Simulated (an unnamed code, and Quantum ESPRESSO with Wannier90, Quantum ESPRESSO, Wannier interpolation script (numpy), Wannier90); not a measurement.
**Do two codes agree on the Hall response of 1 ML Co on Re(0001), fcc site, 1 substrate layers?**

The same cell of 1 ML Co on Re(0001), fcc site, 1 substrate layers goes through two programs. Which numbers are robust?

Program: unnamed code, and Quantum ESPRESSO with Wannier90. Level of theory: PBEsol, plane waves, spinors with spin–orbit coupling; Wannier interpolation. Results are calculated unless marked as measured.

## Step 1: Starting point

The cell holds 2 atoms: 1 Re and 1 Co. Its edges and angles: a = 2.761 Å, b = 2.761 Å, c = 16.092 Å, α = 90.0°, β = 90.0°, γ = 120.0°. pseudomorphic film on the measured substrate lattice, hard-sphere layer spacings, unrelaxed, 14 A of vacuum. Vacuum lies along c.

 

## Step 2: The state with spin–orbit coupling, the unnamed code

Anomalous and spin Hall currents need spin–orbit coupling here, so the states are spinors from the start. The run fixes the density and the energy scale for the windows of the Wannier step. With the coupling on, the direction of the moments lowers the symmetry and decides which components may be finite. A path through the zone is solved too, as a test for the model.

Starting order: parallel moments, majority spin along (0.00, 0.00, 1.00).

File input.yaml:

```yaml
crystal:
  lattice:
    - [2.7608, 0.0, 0.0]
    - [-1.3804, 2.390923, 0.0]
    - [0.0, 0.0, 16.092446]
  atoms:
    - { symbol: Re, position: [0.0, 0.0, 0.434987] }
    - { symbol: Co, position: [0.666667, 0.333333, 0.565013], spin: 2.0, spin_axis: [0.0, 0.0, 1.0] }
kpoints:
  mp_grid: { grid: [9, 9, 1] }
  band_path:
    path:
      - [0.0, 0.0, 0.0]
      - [0.4999999949, 6.8e-09, 0.0]
      - [0.3333333299, 0.3333333436, 0.0]
      - [0.0, 0.0, 0.0]
    npoints: 15
scf:
  occupations: { method: fermi_dirac, width: 0.05 }
  n_extra_bands: 22
  max_iter: 120
hamiltonian:
  xc: pbesol
  pseudopotentials: { kind: nc_fr }
magnetization:
  noncollinear: true
  spin_orbit: true
basis:
  ecutwfc: 1040.0
  xc_grid: 4
output:
  write_bands: true
  eigenvalues: true
checkpoint:
  write: ck
```

Started as:

```
dft run input.yaml --threads 2 --pin off --max-ram 6144MiB --backend cpu --events-out ev --progress --plain --runs-dir out
```

Numbers of over 12 decimals in the logs are rounded to 6 here.

Log:

```text
[...]
k-point 0: bands = [... 28 lower, 0.6187, 0.6833, 0.9235, 0.9590, 0.9905, 1.2417, 1.8715, 1.9468, ... 18 higher]
  k-point 1: bands = [... 28 lower, 0.6700, 0.7723, 0.8530, 1.0578, 1.1563, 1.3925, 1.5349, 1.9211, ... 18 higher]
  k-point 2: bands = [... 28 lower, 0.4863, 0.8153, 0.9969, 1.0816, 1.5374, 1.5929, 2.2648, 2.3794, ... 18 higher]
  k-point 18: bands = [... 28 lower, 0.7895, 0.8421, 1.0162, 1.1701, 2.2409, 2.3704, 2.5791, 3.0447, ... 18 higher]
[key lines of the parts left out:]
SCF converged after 21 iterations
Magnetization: |M| = 1.3264 μB,  M = (+0.0000, +0.0000, +1.3264) μB
Free energy (F): -6521.065324 eV
Fermi energy:    1.603409 eV
```

The job ended after 3.3 min (2 threads of Arm Neoverse V2, shared host; peak memory 1.7 GiB; 6.7 min of CPU time).

This step gave:

* Fermi energy: 1.603 eV
* magnetization: 1.326 μB

The run ends ferromagnetic, in the typed pattern.

The cutoff lies under the one recommended for these potentials, to save time; total energies need not be converged at it.

## Step 3: Wannier functions

Hall sums need up to millions of k-points, far too many to solve directly. Wannier functions carry the Hamiltonian from a coarse mesh to any point. States in the frozen window are kept exactly on the mesh, and the wide outer window gives the s and p orbitals states to project on.

Trial orbitals: Re 6s, Re 6p, Re 5d, Co 4s, Co 4p and Co 3d (36 spinor functions). The windows are counted from the Fermi energy of the run before: outer to 38.0 eV above it, frozen to 3.0 eV.

input.yaml, the sections that differ from step 2:

```yaml
kpoints:
  mp_grid: { grid: [9, 9, 1] }
checkpoint:
  read: ck
  post_process_only: true
output:
  wannier:
    kmesh: [6, 6, 1]
    projections:
      - { species: Re, l: s, shell: 6 }
      - { species: Re, l: p, shell: 6 }
      - { species: Re, l: d, shell: 5 }
      - { species: Co, l: s, shell: 4 }
      - { species: Co, l: p, shell: 4 }
      - { species: Co, l: d, shell: 3 }
    seedname: w
    disentanglement: { window: [-6.34, 39.6], frozen_window: [-6.34, 4.6] }
# crystal, scf, hamiltonian, magnetization, basis: as in step 2
```

Log:

```text
[...]
Re: the file doesn't list 6p, so it is added from the neutral free atom
Co: the file doesn't list 4p, so it is added from the neutral free atom
[...]
Crystal: 2 atoms, lattice volume = 106.224 Å³
Basis set: ecut = 1040 eV, 8095 PW (Γ), exchange–correlation on 120×120×720 points (64 copies of the dense FFT grid, shifted against one another)
[...]
--- Band table (eV; the first three rows and the last of 19) ---
  k-point 0: bands = [... 28 lower, 0.6187, 0.6833, 0.9235, 0.9590, 0.9905, 1.2417, 1.8715, 1.9468, ... 18 higher]
  k-point 1: bands = [... 28 lower, 0.6700, 0.7723, 0.8530, 1.0578, 1.1563, 1.3925, 1.5349, 1.9211, ... 18 higher]
  k-point 2: bands = [... 28 lower, 0.4863, 0.8153, 0.9969, 1.0816, 1.5374, 1.5929, 2.2648, 2.3794, ... 18 higher]
  k-point 18: bands = [... 28 lower, 0.7895, 0.8421, 1.0162, 1.1701, 2.2409, 2.3704, 2.5791, 3.0447, ... 18 higher]
[key lines of the parts left out:]
Magnetization: |M| = 1.3264 μB,  M = (+0.0000, +0.0000, +1.3264) μB
Free energy (F): -6521.065324 eV
Fermi energy:    1.603409 eV
```

Elapsed: 9.9 min, on 2 threads; peak memory 3.2 GiB; 20 min of CPU time.

The run warns that some states missed the solver's threshold; the test on the path below shows whether that reached the model.

The run wrote the overlaps, projections and energies for the next step.

## Step 4: Berry-phase sums

Now the model is summed over the zone. Several meshes show the convergence; the finer ones use the symmetry of the state to skip equivalent points.

A script picks the subspace from the projections, lowers the spread by a short descent, and takes spin and orbital operators from the orthonormalised projections. Pairs of states closer than 0.02 eV are damped in the spin and orbital sums (the key broadening serves the optics alone). Meshes are rounded to multiples of the Wannier mesh, and the results are averaged over the point group, which imposes its zeros and equalities. The tops of the windows are set anew from the energies on the Wannier mesh. The cell holds 16.1 Å along the normal, vacuum included. Logs give S/cm of that cell; tables and results give the sheet's conductance, and components with a current or field along the normal have no meaning. The axis is that of the majority spin, which the programs print as a positive magnetization.

File berry.in:

```
seed = w
model = projections
fermi_energy = 1.60341
temperature = 100
threads = 2
electrons = 16
moments = -0.000 0.000 -0.078  0.000 0.000 1.427
meshes = 66 66 1  144 144 1  216 216 1
reduce_mesh = true
outer_window = -6.34 39.57
frozen_window = -6.34 4.60
subspace_iterations = 15
spread_steps = 150
start = atomic
broadening = 0.05
plane = -0.5 -0.5 -0.0  1 0 0  0 1 0
plane_points = 61
node_window = 0.2
node_mesh = 14
tight_binding_limit = true
bands_file = bands.tsv
path = 0 0 0  0.49999999 6.8e-09 0  0.33333333 0.33333334 0  0 0 0
check_window = 1.5
```

Started as:

```
python berry.py berry.in
```

Log:

```text
Wannier interpolation of Berry-phase quantities

 bands 164, functions 36, k-points 36 (6 6 1), neighbours 8
 states in the outer window: 122 to 147; frozen: 20 to 26
 subspace: Omega_I = 29.7364 A^2 after 15 iterations; least singular value of the projections 1.33e-02; spread descent 150 steps; share on the trial orbitals 0.9631
 total spread 38.0982 A^2
   n      centre (A)                     spread (A^2)
   1    0.0321   -0.0285    7.2224     1.0339
   2    0.0099   -0.0127    7.2087     1.0206
   3    0.2965   -0.2540    6.0783     1.3892
   4    0.3236   -0.3183    6.2671     1.3774
   5   -0.4847   -0.0452    6.4140     1.5281
   6   -0.4755   -0.0722    6.3040     1.4023
[...]
sums are averaged over 6 operations of the point group (3 with time reversal)
 Fermi level of the model for 16 electrons at 100 K: 1.6235 eV (+20 meV from the typed one)

 bands on the path within 1.5 eV of the Fermi level: miss against the run's own, r.m.s. 17.3 meV, largest 94 meV (954 levels)
 model ready after 16 s

 anomalous Hall conductivity at the Fermi level (S/cm)
   mesh            T = 0: yz          zx          xy    |  T: yz          zx          xy       seconds   points summed
   66   66    1          0.0         0.0        29.1  |         0.0         0.0        16.7       5.1      4356
  144  144    1          0.0         0.0         9.4  |         0.0         0.0         2.0       4.7      3924
  216  216    1          0.0         0.0        14.6  |         0.0         0.0         1.0      10.1      8460
 mesh 66 66 1: spin Hall z:xy x:yz y:zx     -88.6       4.0      -5.5; orbital    1826.6     -29.4     736.2; Nernst   0.000   0.000  -0.168
 mesh 144 144 1: spin Hall z:xy x:yz y:zx     -75.2       4.5     -16.1; orbital    1825.7     -28.6     716.5; Nernst   0.000   0.000  -0.130
 mesh 216 216 1: spin Hall z:xy x:yz y:zx     -74.3       4.5     -16.1; orbital    1826.3     -28.7     718.6; Nernst   0.000   0.000  -0.122
 without the off-diagonal position elements, mesh 144 144 1, at T:         0.0         0.0         5.7
 largest part removed by the averaging on the shifted mesh 66 66 1 (noise of model and mesh): ahc 1, shc 19, ohc 65

 at the Fermi level, T = 100 K: states below 15.999, density of states 2.361 /eV a cell
 anomalous Nernst conductivity yz zx xy (A/(m K)):     0.000     0.000    -0.122
 plasma energies xx yy zz (eV):    3.296    3.296    0.000
 spin moment of the model (muB):    0.000    0.000    1.316
 orbital moment about the atoms (muB):   0.0000   0.0000   0.1389
 spin Hall conductivity ((hbar/e) S/cm); rows current, columns field
   x        71.6        0.0        0.0
             0.0      -71.6        4.5
             0.0       16.1        0.0
   y         0.0      -71.6       -4.5
           -71.6        0.0        0.0
           -16.1        0.0        0.0
   z         0.0      -74.3        0.0
            74.3        0.0        0.0
             0.0        0.0        0.0
 orbital (atom-centred) Hall conductivity ((hbar/e) S/cm); rows current, columns field
   x       153.8        0.0        0.0
             0.0     -153.8      -28.7
             0.0     -718.6        0.0
   y         0.0     -153.8       28.7
          -153.8        0.0        0.0
           718.6        0.0        0.0
   z         0.0     1826.3        0.0
         -1826.3        0.0        0.0
             0.0        0.0        0.0
 Berry curvature dipole D_ab:   0.0000   0.0051   0.0000  -0.0051   0.0000   0.0000   0.0000   0.0000   0.0000

[...]
curvature map on 61 x 61 points: largest |Omega| x y z (A^2)       11.3       10.9      164.7

 touching points of neighbouring bands within 0.2 eV: 0 found (0 s; the search isn't exhaustive)
    k (fractional)              lower band  E-EF (eV)  Chern number

 done after 42 s
```

It took 43 s on 2 threads; peak memory 0.61 GiB.

Counting electrons on the dense mesh moves the Fermi energy by +20 meV from the typed one; the mesh and smearing of the self-consistent run and the miss of the model all enter. All sums of the script use the moved value.

The model follows the run's bands within 1.5 eV of the Fermi energy to 17 meV r.m.s. and 94 meV at worst, inside the 50 and 400 meV that were set as limits.

On the meshes from coarse to fine the Hall conductance at 100 K reads 0.069, 0.008 and 0.004 e²/h. The value is small, and the last step changes it by about 0.004.

On the meshes from coarse to fine the spin Hall component z:xy at 100 K reads -0.368, -0.312 and -0.309 (hbar/e) e²/h. The last step changes it by about 1 %.

T = 100 K, mesh [216, 216, 1]. Table of anomalous Hall conductivity, xy by shift of the Fermi energy, zero at the neutral filling:

shift of the Fermi energy (eV), anomalous Hall conductivity, xy (e²/h) and a bar from the least value:
```
    -1.50       2.49 ##############################
    -1.40       1.07 ########################
    -1.35       0.52 #####################
    -1.25      -0.19 ##################
    -1.20      -1.05 ###############
    -1.10      -2.10 ##########
    -1.00      -2.76 #######
    -0.95      -4.10 #
    -0.85      -4.43 
    -0.75      -0.89 ###############
    -0.70       1.87 ###########################
    -0.60       0.85 #######################
    -0.55       0.73 ######################
    -0.45      -1.45 #############
    -0.35      -0.22 ##################
    -0.30      -0.07 ###################
    -0.20       0.45 #####################
    -0.10      -0.01 ###################
    -0.05      -0.19 ##################
     0.00       0.00 ###################
     0.05       0.01 ###################
     0.10      -0.10 ###################
     0.20       0.27 ####################
     0.30       1.35 #########################
     0.35       2.10 ############################
     0.45       1.00 ########################
     0.55       0.50 #####################
     0.60       1.01 ########################
     0.70       0.40 #####################
     0.75       0.33 #####################
     0.85      -0.88 ###############
     0.95      -0.98 ###############
     1.00      -0.20 ##################
     1.10       0.01 ###################
     1.20       0.41 #####################
     1.25      -0.98 ###############
     1.35      -0.65 ################
     1.40       0.12 ####################
     1.50       0.91 #######################
```

T = 100 K, mesh [216, 216, 1]. Table of spin Hall conductivity, z:xy by shift of the Fermi energy, zero at the neutral filling:

shift of the Fermi energy (eV), spin Hall conductivity, z:xy ((hbar/e) e²/h) and a bar from the least value:
```
    -1.50      -0.06 #################
    -1.40       0.18 ####################
    -1.35       0.23 #####################
    -1.25       0.03 ##################
    -1.20       0.21 #####################
    -1.10       0.57 ##########################
    -1.00      -0.48 ###########
    -0.95      -1.00 ####
    -0.85      -0.64 #########
    -0.75      -0.26 ##############
    -0.70       0.73 ############################
    -0.60       0.03 ##################
    -0.55       0.03 ##################
    -0.45      -1.31 
    -0.35      -0.86 ######
    -0.30      -0.77 #######
    -0.20      -0.70 ########
    -0.10      -0.40 ############
    -0.05      -0.32 #############
     0.00      -0.31 ##############
     0.05      -0.34 #############
     0.10      -0.39 #############
     0.20      -0.95 #####
     0.30      -0.84 ######
     0.35      -0.14 ################
     0.45      -0.03 #################
     0.55       0.09 ###################
     0.60       0.01 ##################
     0.70       0.05 ###################
     0.75      -0.01 ##################
     0.85       0.18 ####################
     0.95      -0.06 #################
     1.00      -0.15 ################
     1.10       0.84 #############################
     1.20       0.89 ##############################
     1.25       0.49 #########################
     1.35       0.17 ####################
     1.40       0.19 ####################
     1.50       0.50 #########################
```

## Step 5: The state with spin–orbit coupling, Quantum ESPRESSO

The second program starts from the same cell and the same pattern of moments (typed as fractions of the valence charge, somewhat larger).

Starting order: parallel moments, majority spin along (0.00, 0.00, 1.00).

File scf.in:

```
&control
  calculation = 'scf', prefix = 'w', outdir = './tmp', pseudo_dir = './pseudo'
/
&system
  ibrav = 0, nat = 2, ntyp = 2
  ecutwfc = 82
  occupations = 'smearing', smearing = 'mv', degauss = 0.009996
  nbnd = 55
  noncolin = .true., lspinorb = .true.
  starting_magnetization(2) = 0.176, angle1(2) = 0.0000, angle2(2) = 0.0000
/
&electrons
  conv_thr = 1e-09, mixing_beta = 0.4, mixing_mode = 'plain', electron_maxstep = 100
/
CELL_PARAMETERS angstrom
 2.76080000 0.00000000 0.00000000
 -1.38040000 2.39092300 0.00000000
 0.00000000 0.00000000 16.09244600
ATOMIC_SPECIES
 Re 1.0 Re.upf
 Co 1.0 Co.upf
ATOMIC_POSITIONS crystal
 Re 0.00000000 0.00000000 0.43498700
 Co 0.66666700 0.33333300 0.56501300
K_POINTS automatic
 6 6 1 0 0 0
```

Started as:

```
OMP_NUM_THREADS=1 mpirun -n 2 pw.x -nk 2 -in scf.in > scf.out
```

Log:

```text
[excerpt: banner, timings and solver notes left out]
Program PWSCF v.7.5 starts
     bravais-lattice index     =            0
     lattice parameter (alat)  =       5.2172  a.u.
     unit-cell volume          =     716.8350 (a.u.)^3
     number of atoms/cell      =            2
     number of atomic types    =            2
     number of electrons       =        32.00
     number of Kohn-Sham states=           55
[...]
Called by *egterg:
     Called by h_psi:
     General routines
     Parallel routines
=------------------------------------------------------------------------------=
   JOB DONE.
=------------------------------------------------------------------------------=
=------------------------------------------------------------------------------=
   JOB DONE.
=------------------------------------------------------------------------------=
[key lines of the parts left out:]
total magnetization       =    -0.00     0.00     1.30 Bohr mag/cell
!    total energy              =    -479.29282707 Ry
the Fermi energy is     1.6295 ev
convergence has been achieved in  21 iterations
```

Read from the output:

```yaml
fermi_energy: 1.629 eV
magnetization: 0, 0, 1.3 μB
absolute_magnetization: 1.83 μB
```

The run ends ferromagnetic, in the typed pattern.

## Step 6: Non-self-consistent run

This interface needs every point of a uniform mesh, without symmetry, and many empty states for the outer window.

File nscf.in:

```
&control
  calculation = 'nscf', prefix = 'w', outdir = './tmp', pseudo_dir = './pseudo', verbosity = 'low'
/
&system
  ibrav = 0, nat = 2, ntyp = 2
  ecutwfc = 82
  occupations = 'smearing', smearing = 'mv', degauss = 0.009996
  nbnd = 176
  noncolin = .true., lspinorb = .true.
  starting_magnetization(2) = 0.176, angle1(2) = 0.0000, angle2(2) = 0.0000
  nosym = .true., noinv = .true.
/
&electrons
  conv_thr = 1e-09, mixing_beta = 0.4, mixing_mode = 'plain', electron_maxstep = 100, diago_full_acc = .true.
/
CELL_PARAMETERS angstrom
 2.76080000 0.00000000 0.00000000
 -1.38040000 2.39092300 0.00000000
 0.00000000 0.00000000 16.09244600
ATOMIC_SPECIES
 Re 1.0 Re.upf
 Co 1.0 Co.upf
ATOMIC_POSITIONS crystal
 Re 0.00000000 0.00000000 0.43498700
 Co 0.66666700 0.33333300 0.56501300
K_POINTS crystal
36
 0.0000000000 0.0000000000 0.0000000000 0.02777778
 0.0000000000 0.1666666667 0.0000000000 0.02777778
 0.0000000000 0.3333333333 0.0000000000 0.02777778
 ... (the rest of the uniform mesh)
```

Started as:

```
OMP_NUM_THREADS=1 mpirun -n 2 pw.x -nk 2 -in nscf.in > nscf.out
```

Log:

```text
[excerpt: banner, timings and solver notes left out]
[banner, memory and clock lines left out]
     bravais-lattice index     =            0
     lattice parameter (alat)  =       5.2172  a.u.
     unit-cell volume          =     716.8350 (a.u.)^3
     number of atoms/cell      =            2
     number of atomic types    =            2
     number of electrons       =        32.00
     number of Kohn-Sham states=          176
     kinetic-energy cutoff     =      82.0000  Ry
     charge density cutoff     =     328.0000  Ry
[...]
36.8297  36.8674  37.3328  37.3566  37.5711  37.5940  38.0718  38.1048
    38.4929  38.5102  39.0357  39.0977  39.1509  39.1781  39.3735  39.4329
    39.6906  39.7005  40.1396  40.1570  40.7928  40.8309  41.6003  41.6706
    42.0136  42.0812  42.3570  42.4767  42.7429  42.8088  43.2305  43.2539
    43.7500  43.7883  44.3844  44.4227  44.4653  44.5150  44.9840  44.9973
     the Fermi energy is     1.6294 ev
     (compare with:     1.6295 eV, computed in scf)
     XML data file, pseudopotentials, collected wavefunctions
```

(Part 1 of 2 ends here.)

[Logs and program files are shortened in this print: banners, set-up blocks, solver, clock and traceback lines can be left out without a mark of their own.]

[Logs are printed without paths, hosts, clocks, repeated set-up lines and the standing remarks that a program may print on its own settings, such as how far it seeks lower states.]

[Hosts, paths, dates, database ids (printed as entryN), source tags and the programs' standing remarks are cut or masked in the printed files.]

[Where a cell is said to come from a database of computed structures, the database is the Materials Project.]

[Lattice constants of own cells that a recipe calls measured were typed without a cited source.]
